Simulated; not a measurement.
# I(V) of Zn(0001) / 5.0 Å / 1 layer Tc(0001) / 4.5 Å / Zn(0001), part 2 of 2

Aim: the current through Zn(0001) / 5.0 Å / 1 layer Tc(0001) / 4.5 Å / Zn(0001) against voltage, with the density solved under bias.

unnamed code; plane-wave DFT, PBE, PAW files; density and current solved under bias between two reservoirs (Landauer), atoms on ideal sites; PAW set dft+soft_1.

So far. Step 2 (With a voltage probe of 25 meV): The biased cycles converged, and the potential of a lead differs from one period to the next by at most 58 meV, more than the few hundredths of an eV wanted.

## Step 3: Coherent transport alone

The probe is taken away, which leaves coherent transport: elastic scattering and the film's resonances stay, the loss of phase and energy in the film goes, and states bound in the film are filled by rule, by the side they lie on.

Input file input.yaml:

```yaml
crystal:
  lattice:
    - [2.6648, 0.0, 0.0]
    - [-1.3324, 2.307784496, 0.0]
    - [0.0, 0.0, 68.0203]
  atoms:
    - { symbol: Zn, position: [0.3333333333, 0.6666666667, 0.1029104547] }
    - { symbol: Zn, position: [0.6666666667, 0.3333333333, 0.1392723937] }
    - { symbol: Zn, position: [0.3333333333, 0.6666666667, 0.1756343327] }
    - { symbol: Zn, position: [0.6666666667, 0.3333333333, 0.2119962717] }
    - { symbol: Zn, position: [0.3333333333, 0.6666666667, 0.2483582107] }
    - { symbol: Zn, position: [0.6666666667, 0.3333333333, 0.2847201497] }
    - { symbol: Zn, position: [0.3333333333, 0.6666666667, 0.3210820887] }
    - { symbol: Zn, position: [0.6666666667, 0.3333333333, 0.3574440277] }
    - { symbol: Zn, position: [0.3333333333, 0.6666666667, 0.3938059667] }
    - { symbol: Zn, position: [0.6666666667, 0.3333333333, 0.4301679058] }
    - { symbol: Tc, position: [0.3333333333, 0.6666666667, 0.5036753734] }
    - { symbol: Zn, position: [0.6666666667, 0.3333333333, 0.5698320942] }
    - { symbol: Zn, position: [0.3333333333, 0.6666666667, 0.6061940333] }
    - { symbol: Zn, position: [0.6666666667, 0.3333333333, 0.6425559723] }
    - { symbol: Zn, position: [0.3333333333, 0.6666666667, 0.6789179113] }
    - { symbol: Zn, position: [0.6666666667, 0.3333333333, 0.7152798503] }
    - { symbol: Zn, position: [0.3333333333, 0.6666666667, 0.7516417893] }
    - { symbol: Zn, position: [0.6666666667, 0.3333333333, 0.7880037283] }
    - { symbol: Zn, position: [0.3333333333, 0.6666666667, 0.8243656673] }
    - { symbol: Zn, position: [0.6666666667, 0.3333333333, 0.8607276063] }
    - { symbol: Zn, position: [0.3333333333, 0.6666666667, 0.8970895453] }
kpoints:
  mp_grid: { grid: [8, 8, 1] }
hamiltonian:
  xc: pbe
  pseudopotentials: { kind: paw, paw: { Zn: "soft_1/Zn.paw" } }
scf:
  occupations: { method: fermi_dirac, width: 0.1 }
  max_iter: 80
output:
  current_voltage:
    leads: [[4, 6], [15, 17]]
    bias: [0.5]
    kmesh: [16, 16]
    de: 0.036
    electrode_ends: [9, 11]
  write_potential: true
  write_density: true
  volumetric_format: npy
```

On the command line:

```
$ dft run input.yaml --threads 4 --pin off --max-ram 15360MiB --backend cpu --events-out ev --progress --plain --runs-dir out
```

Numbers of over 12 decimals in the logs are rounded to 6 here.

Log:

```text
[...]
Crystal: 21 atoms, lattice volume = 418.310 Å³
Basis set: ecut = 500 eV, 10557 PW (Γ)
Bands: 153, of which v1, the nominal top of the filled ones, is band 128 counted from 1 (127 counted from 0)
Symmetry: 6 space group operations
[...]
k-points: 10 of 64 (time reversal used)
[...]
SCF iter   1: F=—  HF=-71787.273608 eV  |F-HF|=—  |Δ(HF+E_count)|=         —  Δρ=9.14e-2  dr2=1.41e3  ethr=3.10e-3  ⟨swp⟩=9.0  Hψ=7557  notcnv=0  defer=59
[...]
SCF iter  18: F=-71775.735830 eV  HF=-71775.735830 eV  |F-HF|=2.27e-8  |Δ(HF+E_count)|=   2.81e-9  Δρ=1.76e-6  dr2=2.50e-8  ethr=3.92e-11  ⟨swp⟩=12.5  Hψ=7094  notcnv=0
SCF 1 converged in 18 iterations: F = -71775.735830 eV  dr2 = 2.50e-8
[...]
bias +0 V, iteration  1: dr2 4.64e-2 eV, mean Fermi level 7.6697 eV
bias +0 V, iteration  2: dr2 1.04e-3 eV, mean Fermi level 7.6644 eV
bias +0 V, iteration  3: dr2 8.22e-4 eV, mean Fermi level 7.6664 eV
bias +0 V, iteration  4: dr2 5.92e-5 eV, mean Fermi level 7.6660 eV
bias +0 V, iteration  5: dr2 4.55e-6 eV, mean Fermi level 7.6658 eV
bias +0 V, iteration  6: dr2 6.74e-7 eV, mean Fermi level 7.6658 eV
bias +0 V, iteration  7: dr2 2.51e-7 eV, mean Fermi level 7.6658 eV
bias +0 V, iteration  8: dr2 2.16e-8 eV, mean Fermi level 7.6658 eV
bias +0.5 V, iteration  1: dr2 6.70e1 eV, mean Fermi level 7.7297 eV
bias +0.5 V, iteration  2: dr2 1.85e1 eV, mean Fermi level 7.6737 eV
bias +0.5 V, iteration  3: dr2 4.62e-1 eV, mean Fermi level 7.6644 eV
bias +0.5 V, iteration  4: dr2 1.92e-3 eV, mean Fermi level 7.6709 eV
bias +0.5 V, iteration  5: dr2 3.84e-3 eV, mean Fermi level 7.6723 eV
bias +0.5 V, iteration  6: dr2 2.48e-3 eV, mean Fermi level 7.6703 eV
bias +0.5 V, iteration  7: dr2 1.90e-4 eV, mean Fermi level 7.6705 eV
bias +0.5 V, iteration  8: dr2 1.07e-4 eV, mean Fermi level 7.6710 eV
bias +0.5 V, iteration  9: dr2 4.30e-5 eV, mean Fermi level 7.6711 eV
bias +0.5 V, iteration 10: dr2 4.81e-6 eV, mean Fermi level 7.6710 eV
bias +0.5 V, iteration 11: dr2 1.44e-7 eV, mean Fermi level 7.6711 eV
bias +0.5 V, iteration 12: dr2 4.02e-7 eV, mean Fermi level 7.6711 eV
bias +0.5 V, iteration 13: dr2 2.14e-8 eV, mean Fermi level 7.6711 eV
transmission: 129 of 1290 steps passed
transmission: 258 of 1290 steps passed
[...]
transmission: 1290 of 1290 steps passed
[...]
SCF converged after 18 iterations
Free energy (F): -71775.735830 eV
[...]
Internal energy: -71775.470092 eV  (E = F + TS)
E sigma→0 (E₀):  -71775.602961 eV
Entropy (-TS):   -0.265738 eV (-12.654 meV/atom)
Fermi energy:    7.669838 eV
[...]
--- Band table (eV; the first three rows and the last of 10) ---
  k-point 0: bands = [... 124 lower, 3.9241, 4.7123, 4.7366, 5.7117, 6.1682, 6.2834, 6.4899, 6.4899, ... 21 higher]
  k-point 1: bands = [... 124 lower, 4.2972, 5.3163, 5.3510, 6.0093, 6.1028, 6.6134, 6.7292, 7.0181, ... 21 higher]
  k-point 2: bands = [... 124 lower, 5.3876, 5.9911, 6.3799, 6.6713, 7.0099, 7.0838, 8.0707, 8.1184, ... 21 higher]
  k-point 9: bands = [... 124 lower, 7.9404, 7.9422, 7.9499, 7.9640, 8.0895, 9.0833, 9.0864, 9.1093, ... 21 higher]
--- Current–voltage curve ---
[...]
electrodes : end at 29.26 and 38.76 Å
  density    : 186 bands, filled at a thermal energy of 1.000e-1 eV; current at 300 K
[...]
At 0 V the conductance is 2.5300e-6 S, 4.1140e13 S/m².
  At 0.5 V, more electrons lie in bound states, which couple to no lead and are filled by their side, than have moved since 0 V: before a thin film that holds them the field can be low. See output.current_voltage.electrode_ends.
```

Run time: 8.9 min. Hardware: 4 threads of Arm Neoverse N1, shared host; peak memory 2.6 GiB.

Numbers from this step:

```
conductance at 0 V                        : 4.11e13 S/m²
conductance at 0 V per cell               : 0.03265 G₀
current at 0.5 V                          : 9.23e-7 A
voltage drop at 0.5 V                     : 0.4921 V
I/V at the lowest positive bias, per cell : 0.02383 G₀
```

Cell area 6.150 Å². The current through one cell, I by bias:

| bias (V) | current through one cell, I (μA) |
| --- | --- |
| 0.000 | 0 |
| 0.500 | 0.923 |

Curves for up to five of the biases; the window between the two Fermi levels is ±V/2. Transmission per spin, zone mean against energy, zero at the mean Fermi level; read off at these points:

| energy (eV) | 0 V | 0.5 V |
| --- | --- | --- |
| -0.540 | - | 0.0162 |
| -0.504 | - | 0.0187 |
| -0.468 | - | 0.0222 |
| -0.432 | - | 0.0267 |
| -0.396 | - | 0.0312 |
| -0.360 | - | 0.0326 |
| -0.324 | - | 0.0309 |
| -0.288 | 0.0320 | 0.0307 |
| -0.252 | 0.0303 | 0.0289 |
| -0.216 | 0.0307 | 0.0298 |
| -0.180 | 0.0316 | 0.0296 |
| -0.144 | 0.0321 | 0.0275 |
| -0.108 | 0.0394 | 0.0243 |
| -0.072 | 0.0264 | 0.0216 |
| -0.036 | 0.0232 | 0.0207 |
| 0.000 | 0.0258 | 0.0232 |
| 0.036 | 0.0455 | 0.0160 |
| 0.072 | 0.0650 | 0.0165 |
| 0.108 | 0.0259 | 0.0174 |
| 0.144 | 0.0213 | 0.0186 |
| 0.180 | 0.0222 | 0.0207 |
| 0.216 | 0.0261 | 0.0238 |
| 0.252 | 0.0404 | 0.0306 |
| 0.288 | 0.0656 | 0.0448 |
| 0.324 | - | 0.0540 |
| 0.360 | - | 0.0325 |
| 0.396 | - | 0.0454 |
| 0.432 | - | 0.0220 |
| 0.468 | - | 0.0181 |
| 0.504 | - | 0.0155 |
| 0.540 | - | 0.0322 |

Open channels of the leads at 0 V, zone mean against energy, zero at the Fermi level:

| energy (eV) | channels left | channels right |
| --- | --- | --- |
| -0.288 | 0.730 | 0.730 |
| -0.252 | 0.730 | 0.730 |
| -0.216 | 0.730 | 0.730 |
| -0.180 | 0.730 | 0.730 |
| -0.144 | 0.730 | 0.730 |
| -0.108 | 0.684 | 0.684 |
| -0.072 | 0.684 | 0.684 |
| -0.036 | 0.684 | 0.684 |
| 0.000 | 0.660 | 0.660 |
| 0.036 | 0.660 | 0.660 |
| 0.072 | 0.660 | 0.660 |
| 0.108 | 0.660 | 0.660 |
| 0.144 | 0.637 | 0.637 |
| 0.180 | 0.637 | 0.637 |
| 0.216 | 0.637 | 0.637 |
| 0.252 | 0.602 | 0.602 |
| 0.288 | 0.566 | 0.566 |

Hartree potential energy less that at 0 V, planar mean, 0.5 V against z:

| z (Å) | Hartree potential energy less that at 0 V, planar mean, 0.5 V (eV) |
| --- | --- |
| 0 | -0.00208 |
| 2 | 0.0904 |
| 4 | 0.183 |
| 6 | 0.251 |
| 8 | 0.255 |
| 10 | 0.255 |
| 12 | 0.254 |
| 14 | 0.253 |
| 16 | 0.251 |
| 18 | 0.251 |
| 20 | 0.251 |
| 22 | 0.252 |
| 24 | 0.251 |
| 26 | 0.250 |
| 28 | 0.251 |
| 30 | 0.242 |
| 32 | 0.0114 |
| 34 | -0.0272 |
| 36 | -0.115 |
| 38 | -0.232 |
| 40 | -0.238 |
| 42 | -0.238 |
| 44 | -0.241 |
| 46 | -0.241 |
| 48 | -0.237 |
| 50 | -0.237 |
| 52 | -0.239 |
| 54 | -0.243 |
| 56 | -0.245 |
| 58 | -0.245 |
| 60 | -0.242 |
| 62 | -0.238 |
| 64 | -0.183 |
| 66 | -0.0949 |

The conductance at 0 V is 4.1e13 S/m², 2.6 % under the 4.2e13 S/m² of the last finished run.

## Step 4: Results

```yaml
conductance_at_0_v_with_the_probe: 4.2e13 S/m²
current_density_at_0p5_v_with_the_probe: 2.08e13 A/m²
voltage_drop_at_0p5_v_with_the_probe: 0.485 V
```

What this shows: With the voltage probe the junction passes 2.1e13 A/m² at 0.5 V and has a conductance of 4.2e13 S/m² at 0 V. With 0.034 G0 per surface cell the junction is in the tunnelling regime. 97.1 % of the bias falls between the cuts in the two leads at 0.5 V, the rest at the reservoirs. The leads' potential fails to repeat by up to 58 meV, more than the few hundredths of an eV wanted. On every other k-point the current with the probe differs by up to 52 % (at 0.5 V), so these currents give the order of magnitude alone. On every other k-point the current without the probe differs by up to 47 % (at 0.5 V), so the mesh isn't converged. With the voltage probe the current at 0.5 V is 1.38 times that of coherent transport alone, a difference no larger than the currents' own change on the half mesh. Tc(0001) is compressed by 2.7 % in plane to fit Zn(0001).

[Logs are printed without paths, hosts, clocks, repeated set-up lines and the standing remarks that a program may print on its own settings, such as how far it seeks lower states.]

[Hosts, paths, dates, database ids (printed as entryN), source tags and the programs' standing remarks are cut or masked in the printed files.]
